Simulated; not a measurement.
## Sensitivity of the G0W0 gap of WS2 (2H monolayer)

Aim: change settings of a G0W0 run on WS2 (2H monolayer) and see what moves.

Main program and level: unnamed code; G0W0 on PBE, plane waves, PAW.

In doubt: GW ran without a cut-off Coulomb interaction for the vacuum (step 4), so the values of those runs are not to be relied on.

### 1. The starting structure

The cell holds 3 atoms: 1 W and 2 S. Its edges and angles: a = 3.188 Å, b = 3.188 Å, c = 29.500 Å, α = 90.0°, β = 90.0°, γ = 120.0°. Vacuum lies along c.

The structure was relaxed with PBE. The runs that relaxed it are not among those shown. Spin-orbit coupling is left out unless a step names it. The default PAW set here is soft_2. Its files were made with PBE. The Coulomb interaction is cut off across the vacuum.

### 2. The base run: 6×6×1 mesh, 196 empty bands, screening to 48 eV

Now the one-shot GW correction: screening in the RPA, then the self-energy of the levels asked for.

Input file input.yaml:

```yaml
crystal:
  lattice:
    - [3.1876840329, 0.0, 0.0]
    - [-1.5938420165, 2.7606153518, 0.0]
    - [0.0, 0.0, 29.5]
  atoms:
    - { symbol: W, position: [0.3333333333, 0.6666666667, 0.5] }
    - { symbol: S, position: [0.6666666667, 0.3333333333, 0.5532708694] }
    - { symbol: S, position: [0.6666666667, 0.3333333333, 0.4467291306] }
  periodic: [true, true, false]
kpoints:
  mp_grid: { grid: [6, 6, 1] }
hamiltonian:
  xc: pbe
scf:
  occupations: { method: fixed }
gw:
  n_empty_bands: 196
  ecut_chi: 48.0
  qp_bands: [v2, c2]
  qp_kpoints: band_edges
  screening: { model: contour_deformation }
```

On the command line:

```bash
$ dft run input.yaml --threads 3 --pin off --max-ram 64512MiB --backend cuda --events-out ev --progress --plain --runs-dir out --devices 1 --max-vram 24GiB  # rebuilt from the run's record
```

Numbers of over 12 decimals in the logs are rounded to 6 here.

Log:

```text
GPUs: using 1 of 1 available (devices: 1).
Engine: dft, x86_64-unknown-linux-gnu
Pseudopotentials: kind: paw
Pseudopotential: W, paw, valence charge 14, recommended cutoff 420 eV (normal), W.paw
Pseudopotential: S, paw, valence charge 6, recommended cutoff 420 eV (normal), S.paw
Functional definition: PBE
  parameter kappa = 0.804
  parameter beta = 0.066725
  exchange = pbe_x(kappa = kappa, mu = beta*pi^2/3)
  correlation = pbe_c(beta = beta)
device memory: the entry about to start is reckoned to put 1.9 GiB on a device that reports 66.0 GiB free (of which the cap on the GPU budget leaves the run 24.0 GiB)
GPU FFT provider: cuFFT
GPU libraries: cuBLAS 13.8.2, cuFFT 12.4.0, cuSOLVER 12.3.4
Crystal: 3 atoms, lattice volume = 259.599 Å³
Basis set: ecut = 420 eV, 5127 PW (Γ)
Bands: 17, of which v1, the nominal top of the filled ones, is band 13 counted from 1 (12 counted from 0)
Symmetry: 12 space group operations
Space group: P-6m2 (ITA 187), of the structure as read, at distance tolerance 6.4e-5 Å
k-points: 7 of 36 (time reversal used)
Non-local potential: W, projectors of the file, l = 0: 3, l = 1: 2, l = 2: 2, l = 3: 1
Non-local potential: S, projectors of the file, l = 0: 2, l = 1: 2, l = 2: 2
PAW form: soft (Blöchl's): semilocal exchange-correlation on the pseudo side does not see the compensation charge
PAW one-centre angular grid: W, 590 points (default); XC on 64 Gauss nodes
PAW one-centre angular grid: S, 110 points (default); XC on 64 Gauss nodes
Initial density: superposition of atomic densities (neutral atoms: chi_scale 0, normalization atom), corrected by the library's trained network
Initial wavefunctions: pseudopotential atomic-orbital guess
GPU buffer pool allocated for 115200 grid points (all kernels)
GPU transforms: local potential and band sums: pruned to the plane-wave sphere, on 24×24×200
Functional: x = pbe(κ = 0.804, μ = 0.219515), c = pbe(β = 0.066725)
SCF iter   1: F=—  HF=-12191.427124 eV  |F-HF|=—  |Δ(HF+E_count)|=         —  Δρ=2.62e-3  dr2=2.14e-2  ethr=1.77e-3  ⟨swp⟩=7.9  Hψ=830  notcnv=0  defer=10
preconditioner: auto → none  [insulator: Δε(μ)=1.802 eV  Ē_g=8.651 eV  n_scr=16 (ndim 8)  ℏωp=9.8 eV  f_vac=0.761  ε∞_Penn≈2.3]
SCF iter   2: F=—  HF=-12191.441140 eV  |F-HF|=—  |Δ(HF+E_count)|=   1.40e-2  Δρ=2.78e-3  dr2=6.48e-2  ethr=8.24e-5  ⟨swp⟩=4.7  Hψ=382  notcnv=0  defer=14
SCF iter   3: F=—  HF=-12191.432277 eV  |F-HF|=—  |Δ(HF+E_count)|=   8.86e-3  Δρ=9.93e-4  dr2=1.81e-3  ethr=8.24e-5  ⟨swp⟩=4.3  Hψ=236  notcnv=0  defer=14
SCF iter   4: F=—  HF=-12191.434216 eV  |F-HF|=—  |Δ(HF+E_count)|=   1.94e-3  Δρ=2.22e-4  dr2=7.68e-5  ethr=6.97e-6  ⟨swp⟩=3.4  Hψ=287  notcnv=0  defer=14
[...]
NSCF: frozen V_eff on 7 k-points
[...]
device memory: the entry about to start is reckoned to put 4.7 GiB on a device that reports 68.1 GiB free (of which the cap on the GPU budget leaves the run 24.0 GiB)
NSCF: frozen V_eff on 7 k-points
G₀W₀ screening: q 1/7
[... further progress lines ...]
SCF converged after 7 iterations
Free energy (F): -12191.434293 eV
Harris-Foulkes:  -12191.434293 eV  (|F-HF|=4.05e-8)
Internal energy: -12191.434293 eV  (E = F + TS)
E sigma→0 (E₀):  -12191.434293 eV
Fermi energy:    -5.715654 eV
--- Per-component energies (eV) ---
  E_band       = -622.288817
  E_kinetic    = 664.979458
  E_local      = -42867.124491  (includes V_loc(G=0)·N_el)
  E_nonlocal   = 57.244722
  E_hartree    = 21035.961407
  E_xc         = -461.618589
  E_vxc        = -414.291969  (∫ρ·V_xc dr)
  E_paw        = -9763.057322  (= ΣΔE_a)
  E_vpaw       = -135.022375  (= ΣTr[D̂ρ^β])
  E_aug_tail   = -0.000060  (compensation charges beyond the density's cutoff)
  E_ewald      = 19142.180582
  E_smearing   = -0.000000  (= −TS)
  E_closure    = 0.000000  (closes the sum)
  Σ components = -12191.434293   (vs F -12191.434293, Δ=0.00e0)
--- Band table (eV; the first three rows and the last of 7) ---
  k-point 0: bands = [... 9 lower, -7.8143, -7.3311, -7.3311, -5.7557, -2.8441, -2.8441, -2.6955, -2.6955]
  k-point 1: bands = [... 9 lower, -8.1368, -7.9247, -7.1149, -6.0768, -3.3612, -3.0143, -2.9287, -2.1470]
  k-point 2: bands = [... 9 lower, -8.7719, -7.6228, -7.3250, -6.9017, -3.1663, -3.1336, -2.1009, -1.2776]
  k-point 6: bands = [... 9 lower, -9.5884, -8.9417, -8.0779, -5.7157, -3.9078, -2.3792, -1.7066, -0.2307]
--- G₀W₀: contour deformation, 6 samples at zero and on the imaginary axis and 2 off it, 36 q-points, 196 empty bands' worth ---
  eigenvalues of the whole cell's RPA ε∞ on this k-mesh (on a slab, of 1 + 4πα/V) = 1.1669, 3.8492, 3.8492; static W/v taken at q = 0 is 0.470740
  gw.qp_kpoints: band_edges: 7 of 7 stored k-points solved, in 1 pass; an edge of the gap read off the rows below is read off those points alone
    ik  band        ε_KS         Σx   Σc(E_QP)       V_xc       Z   E_QP_lin       E_QP  E_QP is
     0    12     -7.3311   -20.1708     1.9440   -18.2260  0.7327    -7.3318    -7.3318  root
     0    13     -5.7557   -18.1882     1.0123   -17.1380  0.7375    -5.7936    -5.7935  root
     0    14     -2.8441   -13.6655    -3.7321   -18.3099  0.7371    -1.9015    -1.9318  root
     0    15     -2.8441   -13.6655    -3.7321   -18.3099  0.7371    -1.9015    -1.9318  root
     1    12     -7.1149   -18.2746     2.4862   -15.5613  0.7319    -7.3435    -7.3420  root
     1    13     -6.0768   -18.8857     1.2309   -17.6390  0.7333    -6.0927    -6.0927  root
     1    14     -3.3612   -12.8222    -3.4134   -16.9897  0.7390    -2.5880    -2.6072  root
     1    15     -3.0143   -14.1684    -3.5207   -18.5446  0.7284    -2.1310    -2.1588  root
[...]
6    12     -8.0779   -19.8069     2.9922   -16.6179  0.7035    -8.2763    -8.2747  root
     6    13     -5.7157   -18.9081     0.7692   -18.1777  0.7388    -5.6768    -5.6768  root
     6    14     -3.9078   -15.7052    -3.2941   -19.8377  0.7395    -3.0480    -3.0695  root
     6    15     -2.3792   -12.1841    -4.0695   -17.0792  0.7369    -1.5275    -1.5535  root
```

Run time: 6.4 s. Hardware: 1 × NVIDIA H100 80GB HBM3 (shared by 3 runs) with 3 threads of AMD EPYC 7R13 (Zen 3), shared host; peak memory 1.3 GiB; 9.8 s of CPU time.

In the SCF lines HF is the Harris–Foulkes energy and dr2 the Hartree energy of the density residual, in eV; the loop may stop once dr2 is under the threshold and the program's other checks hold. Hψ counts applications of the Hamiltonian.

Numbers from this step:

```yaml
bands_summed: 209
plane_waves_in_the_screening_matrix: 183
q_points_in_the_mesh: 36
g0w0_gap_on_the_mesh: 2.607 eV
k_of_the_valence_top: 0.3333, 0.3333, 0
k_of_the_conduction_bottom: 0.3333, 0.3333, 0
starting_gap_on_the_mesh: 1.808 eV
z_at_the_valence_top: 0.7388
z_at_the_conduction_bottom: 0.7395
least_direct_g0w0_gap_on_the_computed_points: 2.607 eV
```

The gap on the mesh goes from 1.81 eV to 2.61 eV, a correction of +0.80 eV. Between the two edge states, bare exchange in place of the xc potential would open the gap by 4.86 eV, and correlation takes back 4.06 eV.

### 3. Variant: taller cell

The cell differs from the one that the last finished run ended in (c 29.500 → 41.500 Å).

Input file input.yaml:

```yaml
crystal:
  lattice:
    - [3.1876840329, 0.0, 0.0]
    - [-1.5938420165, 2.7606153518, 0.0]
    - [0.0, 0.0, 41.5]
  atoms:
    - { symbol: W, position: [0.3333333333, 0.6666666667, 0.5] }
    - { symbol: S, position: [0.6666666667, 0.3333333333, 0.5378672445] }
    - { symbol: S, position: [0.6666666667, 0.3333333333, 0.4621327555] }
  periodic: [true, true, false]
kpoints:
  mp_grid: { grid: [6, 6, 1] }
hamiltonian:
  xc: pbe
scf:
  occupations: { method: fixed }
gw:
  n_empty_bands: 275
  ecut_chi: 48.0
  qp_bands: [v2, c2]
  qp_kpoints: band_edges
  screening: { model: contour_deformation }
```

Log:

```text
GPUs: using 1 of 1 available (devices: 1).
[...]
GPU FFT provider: cuFFT
GPU libraries: cuBLAS 13.8.2, cuFFT 12.4.0, cuSOLVER 12.3.4
Crystal: 3 atoms, lattice volume = 365.199 Å³
Basis set: ecut = 420 eV, 7183 PW (Γ)
Bands: 17, of which v1, the nominal top of the filled ones, is band 13 counted from 1 (12 counted from 0)
Symmetry: 12 space group operations
[...]
k-points: 7 of 36 (time reversal used)
[...]
GPU buffer pool allocated for 165888 grid points (all kernels)
[...]
SCF iter   1: F=—  HF=-12191.427420 eV  |F-HF|=—  |Δ(HF+E_count)|=         —  Δρ=2.20e-3  dr2=2.12e-2  ethr=1.77e-3  ⟨swp⟩=7.9  Hψ=822  notcnv=0  defer=13
[...]
SCF iter   7: F=-12191.434249 eV  HF=-12191.434249 eV  |F-HF|=4.65e-8  |Δ(HF+E_count)|=   1.62e-7  Δρ=2.40e-6  dr2=2.32e-8  ethr=3.85e-10  ⟨swp⟩=12.6  Hψ=684  notcnv=0
SCF 1 converged in 7 iterations: F = -12191.434249 eV  dr2 = 2.32e-8
[...]
NSCF: frozen V_eff on 7 k-points
[...]
G₀W₀ screening: q 1/7
[... further progress lines ...]
SCF converged after 7 iterations
Free energy (F): -12191.434249 eV
[...]
Internal energy: -12191.434249 eV  (E = F + TS)
E sigma→0 (E₀):  -12191.434249 eV
Fermi energy:    -5.715955 eV
[...]
--- Band table (eV; the first three rows and the last of 7) ---
  k-point 0: bands = [... 9 lower, -7.8146, -7.3314, -7.3314, -5.7560, -2.8445, -2.8445, -2.6958, -2.6958]
  k-point 1: bands = [... 9 lower, -8.1371, -7.9250, -7.1152, -6.0771, -3.3614, -3.0146, -2.9290, -2.1473]
  k-point 2: bands = [... 9 lower, -8.7722, -7.6231, -7.3254, -6.9020, -3.1666, -3.1339, -2.1011, -1.2779]
  k-point 6: bands = [... 9 lower, -9.5887, -8.9420, -8.0782, -5.7160, -3.9081, -2.3795, -1.7069, -0.2310]
[...]
0    12     -7.3314   -20.1708     1.9421   -18.2260  0.7328    -7.3341    -7.3341  root
     0    13     -5.7560   -18.1883     1.0104   -17.1381  0.7376    -5.7958    -5.7957  root
     0    14     -2.8445   -13.6655    -3.7343   -18.3100  0.7372    -1.9042    -1.9343  root
     0    15     -2.8445   -13.6655    -3.7343   -18.3100  0.7372    -1.9042    -1.9343  root
     1    12     -7.1152   -18.2746     2.4854   -15.5612  0.7319    -7.3447    -7.3432  root
     1    13     -6.0771   -18.8857     1.2287   -17.6390  0.7333    -6.0951    -6.0951  root
     1    14     -3.3614   -12.8224    -3.4155   -16.9898  0.7390    -2.5904    -2.6095  root
     1    15     -3.0146   -14.1684    -3.5227   -18.5446  0.7284    -2.1336    -2.1612  root
[...]
6    12     -8.0782   -19.8069     2.9916   -16.6179  0.7035    -8.2772    -8.2756  root
     6    13     -5.7160   -18.9081     0.7666   -18.1777  0.7389    -5.6797    -5.6797  root
     6    14     -3.9081   -15.7051    -3.2967   -19.8376  0.7395    -3.0510    -3.0723  root
     6    15     -2.3795   -12.1841    -4.0713   -17.0792  0.7369    -1.5297    -1.5556  root
```

The job ended after 10 s (1 × NVIDIA H100 80GB HBM3 (shared by 3 runs) with 3 threads; peak memory 1.5 GiB).

The G0W0 gap on the mesh is 2.607 eV.

Against the base:

```csv
setting,base,variant
empty bands,196,275
cell height (Å),29.5,41.5
```

```csv
quantity,variant,base
starting gap on the mesh,1.808,1.808
G0W0 gap on the mesh,2.607,2.607
least direct G0W0 gap on the computed points,2.607,2.607
Z at the valence top,0.739,0.739
Z at the conduction bottom,0.740,0.739
```

### 4. Variant: repeated sheets, Coulomb interaction not cut

The cell differs from the one that the last finished run ended in (c 41.500 → 27.200 Å).

Input file input.yaml:

```yaml
crystal:
  lattice:
    - [3.1876840329, 0.0, 0.0]
    - [-1.5938420165, 2.7606153518, 0.0]
    - [0.0, 0.0, 27.2]
  atoms:
    - { symbol: W, position: [0.3333333333, 0.6666666667, 0.5] }
    - { symbol: S, position: [0.6666666667, 0.3333333333, 0.5577753915] }
    - { symbol: S, position: [0.6666666667, 0.3333333333, 0.4422246085] }
  periodic: [true, true, true]
kpoints:
  mp_grid: { grid: [6, 6, 1] }
hamiltonian:
  xc: pbe
scf:
  occupations: { method: fixed }
gw:
  n_empty_bands: 180
  ecut_chi: 48.0
  qp_bands: [v2, c2]
  qp_kpoints: band_edges
  screening: { model: contour_deformation }
```

Log:

```text
GPUs: using 1 of 1 available (devices: 1).
[...]
GPU FFT provider: cuFFT
GPU libraries: cuBLAS 13.8.2, cuFFT 12.4.0, cuSOLVER 12.3.4
Crystal: 3 atoms, lattice volume = 239.359 Å³
Basis set: ecut = 420 eV, 4735 PW (Γ)
Bands: 17, of which v1, the nominal top of the filled ones, is band 13 counted from 1 (12 counted from 0)
Symmetry: 12 space group operations
[...]
k-points: 7 of 36 (time reversal used)
[...]
GPU buffer pool allocated for 110592 grid points (all kernels)
[...]
SCF iter   1: F=—  HF=-12191.428685 eV  |F-HF|=—  |Δ(HF+E_count)|=         —  Δρ=2.72e-3  dr2=2.19e-2  ethr=1.77e-3  ⟨swp⟩=6.0  Hψ=627  notcnv=0  defer=12
[...]
SCF iter   6: F=-12191.434277 eV  HF=-12191.434277 eV  |F-HF|=6.56e-8  |Δ(HF+E_count)|=   4.83e-7  Δρ=4.88e-6  dr2=4.08e-8  ethr=3.85e-10  ⟨swp⟩=8.4  Hψ=563  notcnv=0
SCF 1 converged in 6 iterations: F = -12191.434277 eV  dr2 = 4.08e-8
[...]
G₀W₀ screening: q 1/7
[... further progress lines ...]
SCF converged after 6 iterations
Free energy (F): -12191.434277 eV
[...]
Internal energy: -12191.434277 eV  (E = F + TS)
E sigma→0 (E₀):  -12191.434277 eV
Fermi energy:    -1.975897 eV
[...]
--- Band table (eV; the first three rows and the last of 7) ---
  k-point 0: bands = [... 9 lower, -4.0746, -3.5913, -3.5913, -2.0160, 0.8956, 0.8956, 1.0442, 1.0442]
  k-point 1: bands = [... 9 lower, -4.3970, -4.1849, -3.3751, -2.3372, 0.3785, 0.7254, 0.8110, 1.5927]
  k-point 2: bands = [... 9 lower, -5.0321, -3.8831, -3.5853, -3.1620, 0.5734, 0.6061, 1.6389, 2.4621]
  k-point 6: bands = [... 9 lower, -5.8486, -5.2019, -4.3382, -1.9759, -0.1681, 1.3605, 2.0331, 3.5090]
[...]
0    12     -3.5913   -20.1905     2.0109   -18.2261  0.7324    -3.5449    -3.5449  root
     0    13     -2.0160   -18.2111     1.0841   -17.1379  0.7371    -2.0051    -2.0051  root
     0    14      0.8956   -13.6557    -3.7496   -18.3100  0.7368     1.8290     1.8003  root
     0    15      0.8956   -13.6557    -3.7496   -18.3100  0.7368     1.8290     1.8003  root
     1    12     -3.3751   -18.2914     2.5472   -15.5612  0.7315    -3.5591    -3.5582  root
     1    13     -2.3372   -18.9014     1.2997   -17.6389  0.7329    -2.3000    -2.2999  root
     1    14      0.3785   -12.8013    -3.4370   -16.9893  0.7386     1.1481     1.1296  root
     1    15      0.7254   -14.1525    -3.5412   -18.5446  0.7281     1.6028     1.5762  root
[...]
6    12     -4.3382   -19.8296     3.0548   -16.6179  0.7031    -4.4961    -4.4951  root
     6    13     -1.9759   -18.9209     0.8375   -18.1777  0.7385    -1.8817    -1.8815  root
     6    14     -0.1681   -15.7037    -3.3035   -19.8377  0.7392     0.6827     0.6624  root
     6    15      1.3605   -12.1637    -4.0898   -17.0793  0.7366     2.2116     2.1863  root
```

It took 7 s on 1 × NVIDIA H100 80GB HBM3 (shared by 3 runs) with 3 threads; peak memory 1.2 GiB; 9.7 s of CPU time.

Against the base:

```csv
setting,base,variant
empty bands,196,180
cell height (Å),29.5,27.2
Coulomb cut-off,across the vacuum,none
```

```csv
quantity,variant,base
starting gap on the mesh,1.808,1.808
G0W0 gap on the mesh,2.544,2.607
least direct G0W0 gap on the computed points,2.544,2.607
Z at the valence top,0.739,0.739
Z at the conduction bottom,0.739,0.739
```

### 5. Outcome

- base: 2.61 eV, 6.4 s
- taller cell: 2.61 eV, 10 s
- repeated sheets, Coulomb interaction not cut: 2.54 eV, 7 s

**Reading.** Taller cell: the gap moves by +0.00 eV. The variant differs from the base in empty bands and cell height together, so the change can't be laid to one of them. Repeated sheets, Coulomb interaction not cut: the gap moves by −0.06 eV; such settings are too crude to quote. The variant differs from the base in empty bands, cell height and Coulomb cut-off together, so the change can't be laid to one of them. All runs here use a coarse mesh and modest cutoffs; they test settings and are not final values. The mesh in the plane is coarse for a sheet; gap and any exciton binding can still move on denser ones. The many-body steps are scalar-relativistic: spin-orbit coupling is not in them.

[Paths, hosts, dates, memory and timing lines, banners, echoed tables and standing remarks are left out of the program output.]

[Logs are printed without paths, hosts, clocks, repeated set-up lines and the standing remarks that a program may print on its own settings, such as how far it seeks lower states.]

[Runs of the session that timed out or met a known fault of the program may be left out.]

[Cells called generated may have been cut or substituted from an entry of the Crystallography Open Database or the Materials Project.]

[Hosts, paths, dates, database ids (printed as entryN), source tags and the programs' standing remarks are cut or masked in the printed files.]
